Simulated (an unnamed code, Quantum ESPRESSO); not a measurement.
# Gap gauge factor of a hypothetical 1T-SnO₂ monolayer, and its extrapolation to 3 % biaxial strain

I want to know how far the direct gap of a 1T-SnO₂ sheet moves per cent of biaxial strain, because that number decides whether an optical edge could serve as a strain gauge. This monolayer is hypothetical: it was built on a known structure type and relaxed, and it isn't known to exist free-standing. I have the least direct gap on the k mesh at four strains. A fifth run, at 3 %, is kept aside to test whatever law I fit.

| quantity | symbol | value | unit | origin |
| --- | --- | --- | --- | --- |
| strain of the withheld run | $\epsilon^*$ | 3 | % | setting of the series |
| gap at −3 % (first fitted row) | $E_a$ | 3.810 | eV | computed [1] |
| gap at 1.5 % (last fitted row) | $E_b$ | 2.841 | eV | computed [1] |

[1] Computed: Quantum ESPRESSO 7.5, plane-wave DFT, PBE, GBRV ultrasoft pseudopotentials.

All rows are PBE single points. The in-plane lattice is scaled and the heights of the atoms are held, so $\epsilon$ is the strain along each in-plane direction at clamped thickness. The zero of strain is a lattice relaxed with another program, the unnamed code, in PBE with its own PAW data. That relaxation warned of a self-consistency threshold that was loose for the stress, and of a rough exchange-correlation potential where the density is thin. The energies of the present series have their minimum slightly on the tensile side of this zero, by a small part of one strain step. That shifts the origin of the strain axis but hardly touches the slope.

## A straight line from the deformation potentials

For small strain I expand each band edge and keep the first order:

$$E_c=E_{c0}+D_c\epsilon,\qquad E_v=E_{v0}+D_v\epsilon .$$

Subtraction gives

$$E_g=E_0+D\epsilon,\qquad D=D_c-D_v .$$

This drops the curvature of both edges. It also assumes that the same pair of states forms the least direct gap at every strain.

I choose the line that minimises $Q=\sum_i(E_i-E_0-D\epsilon_i)^2$. Setting $\partial Q/\partial E_0=0$ gives $\bar E=E_0+D\bar\epsilon$, so the line passes through the means. With $u_i=\epsilon_i-\bar\epsilon$ and $w_i=E_i-\bar E$, the other condition becomes

$$\sum_i u_i(w_i-Du_i)=0\quad\Rightarrow\quad D=\frac{\sum_i u_iw_i}{\sum_i u_i^2}=\frac{S_{xy}}{S_{xx}} .$$

Fitted rows; u = ε less its mean, w = E_g less its mean; the sums of the last two columns are S_xx and S_xy (computed: Quantum ESPRESSO 7.5, plane-wave DFT, PBE, GBRV ultrasoft pseudopotentials):

| row | ε (%) | E_g (eV) | u | w | u² | u·w |
| --- | --- | --- | --- | --- | --- | --- |
| 1 | −3.0 | 3.810 | −2.25 | 0.4817 | 5.062 | −1.0838 |
| 2 | −1.5 | 3.502 | −0.75 | 0.1737 | 0.562 | −0.1303 |
| 3 | 0.0 | 3.160 | 0.75 | −0.1683 | 0.562 | −0.1262 |
| 4 | 1.5 | 2.841 | 2.25 | −0.4873 | 5.062 | −1.0964 |
| sum | −3.0 | 13.313 |  |  | 11.248 | −2.4367 |
| mean | −0.75 | 3.3283 |  |  |  |  |

With strain in per cent,

$$D=\frac{-2.4367}{11.248}=-0.217\ \text{eV per \%},$$

which is a gauge factor of $-217$ meV per %. Per unit strain it is $D_1=100\times(-0.217)=-21.7$ eV. Referred to the change of area, which is twice the linear strain, it would be half as large.

The intercept is

$$E_0=3.3283-(-0.217)\times(-0.75)=3.1656\ \text{eV}.$$

Residuals of the line, E_g less (intercept + slope × ε) (arithmetic):

| ε | E_g | line | residual |
| --- | --- | --- | --- |
| −3.0 | 3.810 | 3.8166 | −0.0066 |
| −1.5 | 3.502 | 3.4911 | 0.0109 |
| 0.0 | 3.160 | 3.1656 | −0.0056 |
| 1.5 | 2.841 | 2.8401 | 0.0009 |

Two parameters were fitted to four rows, so I divide the sum of the squared residuals by $4-2=2$ and take the root. The scatter is $s=0.0099$ eV.

At the withheld strain the line gives

$$E^*_{\rm lin}=3.1656+(-0.217)\times3.000=2.515\ \text{eV}.$$

For a yardstick I treat the residuals as independent, each with variance $s^2$. The mean then has variance $s^2/n$ and the slope $s^2/S_{xx}$. The two are uncorrelated because $\sum_i u_i=0$, and the new row adds its own $s^2$:

$$\sigma_{\rm pred}=s\sqrt{1+\frac1n+\frac{(\epsilon^*-\bar\epsilon)^2}{S_{xx}}}
=0.0099\sqrt{1+\frac14+\frac{3.750^2}{11.248}}=0.016\ \text{eV}.$$

The runs are deterministic, so this is a measure of misfit and not a probability.

## A power law with the same number of parameters

Hopping integrals fall as powers of the bond length. If the gap were one bonding-antibonding splitting, and the bonds stretched in proportion to the lattice, then

$$E_g=E_0(1+\epsilon)^{-p}=E_0\left[1-p\epsilon+\tfrac12p(p+1)\epsilon^2-\dots\right],$$

with $\epsilon$ now a pure number. The slope fixes the curvature, which is upward for positive $p$. Taking logarithms at the first and last fitted rows and subtracting,

$$p=-\frac{\ln(2.841/3.810)}{\ln(1.015/0.970)}=6.47 .$$

A hopping exponent would be roughly 2 to 3, so this $p$ is only an effective one, and the picture of a single splitting can't be taken literally. Carried on from the last row,

$$E^*_{\rm pow}=2.841\left(\frac{1.030}{1.015}\right)^{-6.47}=2.584\ \text{eV}.$$

## A parabola with free curvature

For $E_g=\alpha+\beta\epsilon+\gamma\epsilon^2$ and equal steps $h$,

$$E(\epsilon+h)-2E(\epsilon)+E(\epsilon-h)=2\gamma h^2,$$

which is the same at every row. The three steps of the data are about $-0.31$, $-0.34$ and $-0.32$ eV. Their differences, worked out from the tabulated gaps, are $-0.034$ and $+0.023$ eV, which are not the same and do not even share a sign. I take the mean all the same, which is half of the last step less the first:

$$\bar\delta^2=\frac{(2.841-3.160)-(3.502-3.810)}{2}=-0.0055\ \text{eV}.$$

The next row is the last one plus the last step plus this constant:

$$E^*_{\rm par}=2.841+(2.841-3.160)+(-0.0055)=2.517\ \text{eV}.$$

This nearly repeats the line, because the two unequal curvatures almost cancel in the mean.

## The band edges as a check on noise

Band edges from the vacuum level in the fitted rows, and both gaps (computed: Quantum ESPRESSO 7.5, plane-wave DFT, PBE, GBRV ultrasoft pseudopotentials):

| ε (%) | valence top (eV) | conduction bottom (eV) | fundamental gap (eV) | least direct gap (eV) |
| --- | --- | --- | --- | --- |
| −3 | −8.456 | −5.242 | 3.214 | 3.810 |
| −1.5 | −8.390 | −5.486 | 2.904 | 3.502 |
| 0 | −8.324 | −5.714 | 2.610 | 3.160 |
| 1.5 | −8.258 | −5.925 | 2.333 | 2.841 |

The fundamental gap is indirect throughout. Its steps shrink evenly, from about $-0.31$ to about $-0.28$ eV, and the second differences of the tabulated gaps are $+0.016$ and $+0.017$ eV. So smooth a series leaves room for numerical noise of only about a millielectronvolt. The unevenness of the direct gap is therefore a property of that gap on this mesh.

The edges also show where most of the fundamental gap's change comes from: over the fitted range the conduction bottom falls by about 0.68 eV, while the valence top rises by about 0.20 eV.

## Against the withheld run

| quantity | model | reference value | unit | model less reference |
| --- | --- | --- | --- | --- |
| least direct gap on the mesh at 3 %, parabola | 2.517 | 2.544 (a) | eV | −0.027 |
| least direct gap on the mesh at 3 %, straight line | 2.515 | 2.544 (a) | eV | −0.029 |
| least direct gap on the mesh there, power law | 2.584 | 2.544 (a) | eV | +0.040 |

(a) Full calculation of the withheld strain, by Quantum ESPRESSO 7.5, plane-wave DFT, PBE, GBRV ultrasoft pseudopotentials.

The reference is a full calculation at the same level as the fitted rows, so it tests the extrapolation and not PBE. The line and the parabola come out too low, the line by between one and two $\sigma_{\rm pred}$. The power law comes out too high by somewhat more.

The withheld run adds a step of about $-0.30$ eV, and the tabulated gaps then give a second difference of $+0.022$ eV at the 1.5 % row. That matches the $+0.023$ eV at zero strain. From zero strain onwards the gap thus curves steadily upwards, and the odd value is the $-0.034$ eV at $-1.5$ %. Averaging it in spoiled the parabola: the difference between the curvature used and the curvature found is the whole of its miss.

The sign of the odd value suggests its cause. The least direct gap is the lowest of several smooth curves, one for each k point and pair of bands. Where one curve takes over from another, the minimum can only kink downwards. I therefore read the data as a change of the states that form the gap, somewhere between $-3$ % and about $-1.5$ %. This is argued from the shape of the series, not shown. A denser k mesh is left out here, so how far the kink depends on the mesh stays open.

The power law has the right sign of curvature on the tensile side, but too much of it. The slope fixes $p$, and $p$ then forces a curvature about half as large again as the data show from zero strain onwards. The curve is therefore too flat at the end: its last step is $-0.257$ eV. It is also tied to a row beyond the kink, but that only adds to the miss. Anchored at $-1.5$ % instead of $-3$ %, the law still comes out too high by about half as much, although the shorter stretch gives a wrong curvature less room to act. The forced curvature is the main cause.

## Use as a strain gauge

The answer I keep is $-217$ meV per % as the mean over the fitted range, with about $-200$ meV per % between 1.5 and 3 %. For a prediction under tension I would fit only rows on the tensile side of the kink and leave the curvature free, since neither the straight line nor the power law has the right curvature there. A parabola through the last three fitted rows meets the withheld gap to about a millielectronvolt. I chose those rows with the withheld result in view, so this agreement isn't a test; that would need a further strain.

In an experiment, the shift of the direct absorption edge divided by the gauge factor would give the strain, provided the transition is dipole-allowed. The line's miss at 3 % corresponds to a little over 0.1 % of strain. That is good enough to choose a spectral window or to tell 1 % from 1.5 %, but not to replace a calibration on a sample bent by a known amount.

Two further errors lie outside the fit. PBE understates the gap itself, probably by an electronvolt or more in such an oxide, so only the shift should be used. A real sheet also thins when stretched. That changes the gauge factor, so the clamped value isn't the one an experiment would see. It serves as a first estimate for a design, to be followed by a calibration.

Measured cost of this study's runs, whether or not they are used above (PBE, SnO2, k-mesh 12×12×1), on shared hosts:

| program | run | atoms | cutoff | hardware | wall time |
| --- | --- | --- | --- | --- | --- |
| unnamed code | cell relaxation | 3 | 420 eV | 2 threads of Intel Xeon Platinum 8488C (Sapphire Rapids) | 8.8 s |
